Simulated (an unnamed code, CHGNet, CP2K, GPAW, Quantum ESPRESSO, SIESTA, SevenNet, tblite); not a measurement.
# Running H-capped Ge nanowire along [111] (48 atoms) with CP2K

Wanted: CP2K inputs and outputs for H-capped Ge nanowire along [111] (48 atoms), checked against a plane-wave reference.

Calculated with CP2K 2026.2; the method is named at each step.

### 1. Starting point

The cell holds 48 atoms: 22 Ge and 26 H. Its edges and angles: a = 15.499 Å, b = 18.815 Å, c = 9.800 Å, α = 90.0°, β = 90.0°, γ = 90.0°. It derives from Ge (diamond-structure). Square section of size parameter 3.53 Å cut from diamond-structure Ge (a = 5.658 Å) along [111], 1 period, broken bonds capped with H, 9 Å of vacuum. Then every atom was moved at random, 0.02 Å r.m.s. a Cartesian component (hydrogen 0.6 of that). Regions: wire, 22 atoms (22 Ge); hydrogen, 26 atoms (26 H). Vacuum lies along a and b. The structure's axis is c.

The yardstick, on the same geometry:

```
method                                           : Kohn-Sham DFT, PBE, PAW, plane waves (unnamed code); cutoff 420 eV, Γ point, fermi-dirac smearing of 0.05 eV; PAW set soft_2
r.m.s. force component                           : 0.4385 eV/Å
longest force                                    : 1.669 eV/Å
gap (highest filled to lowest empty level) : 2.858 eV
SCF cycles                                       : 8
time                                             : 8.4 s on 8 threads of Arm Neoverse V2, shared host
CPU time                                         : 61 s
```

### 2. PBE, DZVP-MOLOPT-SR, 450/50 Ry, OT DIIS

Method: Kohn-Sham DFT, PBE, GTH-PBE pseudopotentials, Gaussian and plane waves, DZVP-MOLOPT-SR-GTH, orbital transformation.

The input, input.inp:

```
&GLOBAL
  PROJECT cell
  RUN_TYPE ENERGY_FORCE
  PRINT_LEVEL LOW
&END GLOBAL
&FORCE_EVAL
  METHOD QS
  &DFT
    BASIS_SET_FILE_NAME BASIS_MOLOPT
    POTENTIAL_FILE_NAME GTH_POTENTIALS
    &MGRID
      CUTOFF 450
      REL_CUTOFF 50
    &END MGRID
    &QS
      EPS_DEFAULT 1.0E-12
    &END QS
    &SCF
      SCF_GUESS ATOMIC
      EPS_SCF 1.0E-06
      MAX_SCF 30
      &OT
        MINIMIZER DIIS
        PRECONDITIONER FULL_ALL
        ENERGY_GAP 0.001
      &END OT
      &OUTER_SCF
        EPS_SCF 1.0E-06
        MAX_SCF 8
      &END OUTER_SCF
      &PRINT
        &RESTART OFF
        &END RESTART
      &END PRINT
    &END SCF
    &XC
      &XC_FUNCTIONAL PBE
      &END XC_FUNCTIONAL
    &END XC
    &PRINT
      &MULLIKEN ON
      &END MULLIKEN
      &LOWDIN ON
      &END LOWDIN
      &MO_CUBES
        NHOMO 1
        NLUMO 4
        WRITE_CUBE F
      &END MO_CUBES
    &END PRINT
  &END DFT
  &SUBSYS
    &CELL
      A 15.49929 0.00000 0.00000
      B 0.00000 18.81460 0.00000
      C 0.00000 0.00000 9.79994
    &END CELL
    &COORD
      SCALED
      Ge 0.37203 0.31852 0.00367
      Ge 0.36620 0.31374 0.24991
      Ge 0.37323 0.43812 0.33735
      Ge 0.37208 0.43662 0.58153
      Ge 0.37111 0.68522 0.99782
      Ge 0.36858 0.68461 0.24861
      Ge 0.37089 0.55944 0.66709
      Ge 0.36994 0.56161 0.91615
      Ge 0.63073 0.31626 0.99798
      Ge 0.62848 0.31452 0.25016
      Ge 0.63037 0.44109 0.33315
      Ge 0.62823 0.43963 0.58585
      Ge 0.49598 0.37571 0.66570
      Ge 0.49860 0.37928 0.91910
      Ge 0.62822 0.68247 0.00164
      Ge 0.62925 0.68257 0.25682
      Ge 0.50250 0.49900 0.99846
      Ge 0.50134 0.49918 0.25263
      Ge 0.50184 0.62430 0.33681
      Ge 0.50111 0.62064 0.58585
      Ge 0.63027 0.56135 0.67137
      Ge 0.62998 0.56204 0.91890
      H 0.29227 0.35437 0.94756
      H 0.37135 0.23842 0.94639
      H 0.28987 0.27493 0.30334
      H 0.44896 0.27829 0.30182
      H 0.29192 0.47822 0.28012
      H 0.28804 0.40184 0.63679
      H 0.45074 0.72130 0.94729
      H 0.28944 0.72380 0.94912
      H 0.37039 0.75981 0.29879
      H 0.28961 0.64685 0.30080
      H 0.29009 0.59741 0.61617
      H 0.28922 0.52381 0.96524
      H 0.62959 0.23787 0.94787
      H 0.71090 0.35536 0.94783
      H 0.71064 0.27702 0.30365
      H 0.54842 0.27741 0.30443
      H 0.71189 0.47800 0.27775
      H 0.70862 0.40057 0.63857
      H 0.50175 0.30280 0.61270
      H 0.54883 0.72316 0.95043
      H 0.70774 0.72208 0.94838
      H 0.70826 0.64261 0.30695
      H 0.62748 0.75957 0.29941
      H 0.50140 0.70083 0.63404
      H 0.70986 0.60046 0.61017
      H 0.70884 0.52236 0.97006
    &END COORD
    &KIND Ge
      BASIS_SET DZVP-MOLOPT-SR-GTH-q4
      POTENTIAL GTH-PBE-q4
    &END KIND
    &KIND H
      BASIS_SET DZVP-MOLOPT-SR-GTH-q1
      POTENTIAL GTH-PBE-q1
    &END KIND
  &END SUBSYS
  &PRINT
    &FORCES ON
    &END FORCES
  &END PRINT
&END FORCE_EVAL
```

On the command line:

```console
> OMP_NUM_THREADS=2 cp2k.psmp -i input.inp > output.txt
```

Numbers of over 12 decimals in the logs are rounded to 6 here.

Log:

```text
CP2K| version string:                                       CP2K version 2026.2
 CP2K| Input file name                                                 input.inp
 GLOBAL| Basis set file name                                        BASIS_MOLOPT
 GLOBAL| Potential file name                                      GTH_POTENTIALS
 GLOBAL| Run type                                                   ENERGY_FORCE
 GLOBAL| Total number of message passing processes                             1
 GLOBAL| Number of threads for this process                                    2
 TOTAL NUMBERS AND MAXIMUM NUMBERS
  Total number of            - Atomic kinds:                                   2
                             - Atoms:                                         48
                             - Shell sets:                                    48
                             - Shells:                                       188
                             - Primitive Cartesian functions:                218
                             - Cartesian basis functions:                    438
                             - Spherical basis functions:                    416
  Maximum angular momentum of- Orbital basis functions:                        2
                             - Local part of the GTH pseudopotential:          2
                             - Non-local part of the GTH pseudopotential:      4
 SCF PARAMETERS         Density guess:                                    ATOMIC
                        max_scf:                                              30
                        eps_scf:                                        1.00E-06
                        Outer loop SCF in use
                        eps_scf                                         1.00E-06
                        max_scf                                                8
 Extrapolation method: initial_guess
 Number of electrons:                                                        114
 Number of occupied orbitals:                                                 57
 Number of molecular orbitals:                                                57
 Number of orbital functions:                                                416
 Number of independent orbital functions:                                    416
 SCF WAVEFUNCTION OPTIMIZATION
  ----------------------------------- OT ---------------------------------------
  Minimizer      : DIIS                : direct inversion
                                         in the iterative subspace
                                         using   7 DIIS vectors
                                         safer DIIS on
  Preconditioner : FULL_ALL            : diagonalization, state selective
  Precond_solver : DEFAULT
  stepsize       :    0.15000000                  energy_gap     :    0.00100000
  eps_taylor     :   0.10000E-15                  max_taylor     :             4
  ----------------------------------- OT ---------------------------------------
  Step     Update method      Convergence         Total energy    Change
     1 OT DIIS     0.15E+00     0.06620836       -93.5354507462 -9.35E+01
     2 OT DIIS     0.15E+00     0.12977377       -92.8114254896  7.24E-01
     3 OT DIIS     0.15E+00     0.03977824       -98.8506407454 -6.04E+00
[...]
Leaving inner SCF loop after reaching    30 steps.
  Electronic density on regular grids:       -114.0000000000       -0.0000000000
  Core density on regular grids:              113.9999999997       -0.0000000003
  Total charge density on r-space grids:       -0.0000000004
  Total charge density g-space grids:          -0.0000000004
  Overlap energy of the core charge distribution:               2.11183e-05
  Self energy of the core charge distribution:               -220.556335
  Core Hamiltonian energy:                                     56.645793
  Hartree energy:                                              97.343514
  Exchange-correlation energy:                                -34.723993
  Total energy:                                              -101.291000
  outer SCF iter =    1 RMS gradient =   0.33E-04 energy =       -101.2910003301
  ----------------------------------- OT ---------------------------------------
  Minimizer      : DIIS                : direct inversion
                                         in the iterative subspace
                                         using   7 DIIS vectors
                                         safer DIIS on
  Preconditioner : FULL_ALL            : diagonalization, state selective
  Precond_solver : DEFAULT
  stepsize       :    0.15000000                  energy_gap     :    0.00100000
  eps_taylor     :   0.10000E-15                  max_taylor     :             4
  ----------------------------------- OT ---------------------------------------
  Step     Update method      Convergence         Total energy    Change
[...]
5 OT DIIS     0.15E+00     0.00000100      -101.2910194972 -7.13E-09
     6 OT DIIS     0.15E+00     0.00000031      -101.2910194980 -8.16E-10
  *** SCF run converged in     6 steps ***
  Electronic density on regular grids:       -114.0000000000       -0.0000000000
  Core density on regular grids:              113.9999999997       -0.0000000003
  Total charge density on r-space grids:       -0.0000000004
  Total charge density g-space grids:          -0.0000000004
  Overlap energy of the core charge distribution:               2.11183e-05
  Self energy of the core charge distribution:               -220.556335
  Core Hamiltonian energy:                                     56.645743
  Hartree energy:                                              97.343608
  Exchange-correlation energy:                                -34.724056
  Total energy:                                              -101.291019
  outer SCF iter =    2 RMS gradient =   0.31E-06 energy =       -101.2910194980
  outer SCF loop converged in   2 iterations or   36 steps
 !-----------------------------------------------------------------------------!
                     Mulliken Population Analysis
 #  Atom  Element  Kind  Atomic population                           Net charge
       1     Ge       1          4.144243                             -0.144243
       2     Ge       1          4.067646                             -0.067646
       3     Ge       1          4.087959                             -0.087959
[...]
# Total charge                            114.000000                 -0.000000
 !-----------------------------------------------------------------------------!
 LOWDIN POPULATION ANALYSIS
 #  Atom  Element  Kind  Atomic population                           Net charge
[...]
47     H        2          1.119721                             -0.119721
      48     H        2          1.139942                             -0.139942
 # Total charge                            114.000000                 -0.000000
  Eigenvalues of the occupied subspace spin            1
      -0.51595835     -0.49178187     -0.47911137     -0.47592786
      -0.47359437     -0.46719107     -0.45746981     -0.45457579
      -0.45134788     -0.44776512     -0.43345631     -0.41126445
[...]
-0.14981667     -0.14251029     -0.14098966     -0.13967772
      -0.11647252
 Fermi Energy [eV] :   -3.169378
  Using OT eigensolver for additional unoccupied orbitals spin            1
  Lowest Eigenvalues of the unoccupied subspace spin            1
 WARNING : did not converge in ot_eigensolver
 number of iterations          299  exceeded maximum
 current gradient / target gradient   4.0271060826150392E-005  /    1.0000000000000001E-005
      -0.00766334     -0.00470601     -0.00213265      0.00293442
 HOMO - LUMO gap [eV] :    2.960848
 ENERGY| Total FORCE_EVAL ( QS ) energy [hartree]           -101.291019
 FORCES| Atomic forces [hartree/bohr]
 FORCES|   Atom     x               y               z               |f|
 FORCES|      1 -9.12161643E-05 -2.77891235E-02 -6.87231378E-03   2.86264284E-02
 FORCES|      2  1.03982083E-02  1.67830738E-02 -7.43753584E-05   1.97433491E-02
 FORCES|      3 -1.37731673E-02 -5.25069920E-03 -1.44257079E-02   2.06245249E-02
[...]
FORCES|     47 -2.86063720E-03 -1.76563441E-03  2.95160607E-03   4.47355434E-03
 FORCES|     48  6.28130438E-03 -2.47336509E-03  3.48300005E-03   7.59628916E-03
 FORCES| Sum     1.73329892E-07 -4.02090919E-06  1.08872004E-06
 FORCES| Total atomic force                                       4.16930034E-06
```

Banners, paths, timers and routine set-up lines are dropped from the logs unmarked, and long logs keep their key lines alone; longer cuts are marked.

The solver for the empty levels stopped short of its threshold, so the gap is rough.

Compared with the plane-wave run:

```yaml
r_m_s_force_component: 0.4182 eV/Å
r_m_s_difference_of_force_components: 107.4 meV/Å
longest_difference_of_force_vectors: 319.9 meV/Å
force_difference_over_r_m_s_force: 24.49 %
slope_of_forces_against_the_reference_s: 0.9248
correlation_of_force_components: 0.9697
spacing_of_highest_filled_and_lowest_empty_level: 2.961 eV
gap_difference: 0.103 eV
```

Length of the force difference by element (eV/Å):

| element | atoms | mean | most |
| --- | --- | --- | --- |
| Ge | 22 | 0.19 | 0.32 |
| H | 26 | 0.16 | 0.25 |

Local excerpt of 9 atoms (numbers count through the whole input) about Ge13, which bears the longest force; x, y, z are measured from there.

| atom | x | y | z | distance (Å) | bonds | Mulliken charge (e) | Fx | Fy | Fz (eV/Å) |
| --- | --- | --- | --- | --- | --- | --- | --- | --- | --- |
| Ge13 | 0.00 | 0.00 | 0.00 | 0.00 | 4 | -0.02 | 0.75 | 1.12 | 0.67 |
| H41 | 0.09 | -1.37 | -0.52 | 1.47 | 1 | 0.05 | 0.00 | -1.26 | -0.40 |
| Ge4 | -1.92 | 1.15 | -0.82 | 2.38 | 4 | -0.08 | -0.79 | 0.37 | 0.37 |
| Ge14 | 0.04 | 0.07 | 2.48 | 2.48 | 4 | -0.06 | 0.51 | -0.82 | -0.44 |
| Ge12 | 2.05 | 1.20 | -0.78 | 2.50 | 4 | -0.08 | -0.18 | -0.11 | -0.15 |
| H28 | -3.22 | 0.49 | -0.28 | 3.27 | 1 | 0.08 | 0.19 | -0.01 | -0.12 |
| H40 | 3.30 | 0.47 | -0.27 | 3.34 | 1 | 0.07 | 0.06 | -0.08 | 0.05 |
| Ge3 | -1.90 | 1.17 | -3.22 | 3.92 | 4 | -0.09 | -0.71 | -0.27 | -0.74 |
| Ge7 | -1.94 | 3.46 | 0.01 | 3.96 | 4 | -0.07 | 0.23 | -0.12 | 0.07 |

Forces lie 24 % from the reference's.

### 3. GFN1-xTB, OT DIIS

Method: GFN1-xTB tight binding (the program's own implementation), orbital transformation.

The input, input.inp:

```
&GLOBAL
  PROJECT cell
  RUN_TYPE ENERGY_FORCE
  PRINT_LEVEL LOW
&END GLOBAL
&FORCE_EVAL
  METHOD QS
  &DFT
    &QS
      METHOD XTB
      &XTB
        GFN_TYPE 1
        DO_EWALD T
        CHECK_ATOMIC_CHARGES F
      &END XTB
    &END QS
    &SCF
      SCF_GUESS ATOMIC
      EPS_SCF 1.0E-06
      MAX_SCF 30
      &OT
        MINIMIZER DIIS
        PRECONDITIONER FULL_SINGLE_INVERSE
      &END OT
      &OUTER_SCF
        EPS_SCF 1.0E-06
        MAX_SCF 8
      &END OUTER_SCF
      &PRINT
        &RESTART OFF
        &END RESTART
      &END PRINT
    &END SCF
    &PRINT
      &MULLIKEN ON
      &END MULLIKEN
      &MO_CUBES
        NHOMO 1
        NLUMO 4
        WRITE_CUBE F
      &END MO_CUBES
    &END PRINT
  &END DFT
  &SUBSYS
    &CELL
      A 15.49929 0.00000 0.00000
      B 0.00000 18.81460 0.00000
      C 0.00000 0.00000 9.79994
    &END CELL
    &COORD
      SCALED
[... 48 atom lines left out: the same atoms as in the first run ...]
    &END COORD
  &END SUBSYS
  &PRINT
    &FORCES ON
    &END FORCES
  &END PRINT
&END FORCE_EVAL
```

On the command line:

```console
> OMP_NUM_THREADS=1 cp2k.psmp -i input.inp > output.txt
```

Log:

```text
CP2K| version string:                                       CP2K version 2026.2
 CP2K| Input file name                                                 input.inp
 GLOBAL| Basis set file name                                           BASIS_SET
 GLOBAL| Potential file name                                           POTENTIAL
 GLOBAL| Run type                                                   ENERGY_FORCE
 GLOBAL| Total number of message passing processes                             1
 GLOBAL| Number of threads for this process                                    1
                  #####   #####        #          ####### ######
                 #     # #     #      #              #    #     #
                 #     # #           #    ##   ##    #    #     #
[... lines left out ...]
 Number of electrons:                                                        114
[... lines left out ...]
  Step     Update method    Convergence         Total energy    Change
[... lines left out ...]
  Total energy:                                               -51.093917
[... lines left out ...]
  Step     Update method    Convergence         Total energy    Change
[... lines left out ...]
  *** SCF run converged in     3 steps ***
[... lines left out ...]
  Total energy:                                               -51.093917
  outer SCF iter =    2 RMS gradient =   0.76E-06 energy =        -51.0939166890
  outer SCF loop converged in   2 iterations or   33 steps
 MULLIKEN POPULATION ANALYSIS
  # Atom   Element   Kind        Atomic population                    Net charge
       1     Ge         1                 3.936977                      0.063023
       2     Ge         1                 3.983570                      0.016430
       3     Ge         1                 4.003604                     -0.003604
[...]
47     H          2                 0.995565                      0.004435
      48     H          2                 0.994872                      0.005128
 # Total charge                         114.000000                     -0.000000
  Eigenvalues of the occupied subspace spin            1
      -0.70321162     -0.69451443     -0.68854006     -0.68648503
      -0.68488397     -0.68218048     -0.67646794     -0.67522699
      -0.67463893     -0.66914876     -0.66384526     -0.65208936
[...]
-0.45810075     -0.45733800     -0.45382901     -0.45133795
      -0.44954409     -0.44425813     -0.43529478     -0.43425874
      -0.41874331
 Fermi Energy [eV] :  -11.394585
 ENERGY| Total FORCE_EVAL ( QS ) energy [hartree]            -51.093917
 FORCES| Atomic forces [hartree/bohr]
 FORCES|   Atom     x               y               z               |f|
 FORCES|      1  3.79870958E-03 -1.75178568E-02  5.38849221E-03   1.87174077E-02
 FORCES|      2  7.77370720E-03  1.64799923E-02 -8.41913418E-03   2.00724311E-02
 FORCES|      3 -9.32497939E-03 -1.18404760E-02 -8.52673750E-03   1.73163901E-02
[...]
FORCES|     47 -8.11448694E-03 -4.44967547E-03  4.18235305E-03   1.01556185E-02
 FORCES|     48 -2.19199433E-03  1.59591226E-03  7.29887913E-04   2.80793722E-03
 FORCES| Sum    -3.72531866E-16  4.13991758E-15  4.30211422E-16
 FORCES| Total atomic force                                       4.17884905E-15
```

Compared with the plane-wave run:

- r.m.s. force component: 0.4456 eV/Å
- r.m.s. difference of force components: 322.3 meV/Å
- longest difference of force vectors: 1138 meV/Å
- force difference over r.m.s. force: 73.48 %
- slope of forces against the reference's: 0.7463
- correlation of force components: 0.7344

Against the first run (24 %), the force difference from the reference is 73 %; the model has changed, so this is no error of the program alone.

(Part 1 of 4 ends here.)

[Also dropped from logs without a mark: logging warnings of Python, and SIESTA's first energy breakdown and zero terms.]

[Logs are printed without paths, hosts, clocks, repeated set-up lines and the standing remarks that a program may print on its own settings, such as how far it seeks lower states.]

[Hosts, paths, dates, database ids (printed as entryN), source tags and the programs' standing remarks are cut or masked in the printed files.]

[This study's Quantum ESPRESSO runs used version 7.5.]
